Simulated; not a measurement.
Entries from a set of simulations; values are calculated unless marked as measured.

## Pt wire along [111], 19 atoms a period: bands along the axis

The cell holds 19 atoms: 19 Pt. Cell: a = 12.414 Å, b = 13.283 Å, c = 6.688 Å, α = 90.0°, β = 90.0°, γ = 90.0°. Vacuum lies along a and b. The structure's axis is c.

| Property | Result |
| --- | --- |
| method | DFT PBE, plane waves, PAW; relaxation of a wire's period; PAW set soft_1 (and 1 further level or step) |
| program | unnamed code |
| settings of one run | cutoff 420 eV, 1×1×12 k-mesh, Fermi-Dirac occupations, smearing width 0.05 eV, PAW set soft 1 |
| cost | 2 runs, 8.1 min in all on 4 threads of Arm Neoverse V2, shared host (the runs of this entry) |
| notes | Values taken over the cell’s volume include its vacuum. Spin-orbit coupling is left out. Spin-orbit coupling is left out, which matters for the bands of heavy atoms. |
| cell length, PBE | 6.688 Å |
| ballistic conductance by band crossings, a lower bound, PBE | 6 G₀ |

Under PBE the cell's length is 6.69 Å, and the bands cross the Fermi level 6 times between Γ and Z, which gives a perfect wire at least 6 G₀ (opposite crossings within one step of the path cancel in such a count). No spin was allowed, though thin wires with open d shells can turn magnetic.

[Hosts, paths, dates, database ids (printed as entryN), source tags and the programs' standing remarks are cut or masked in the printed files.]
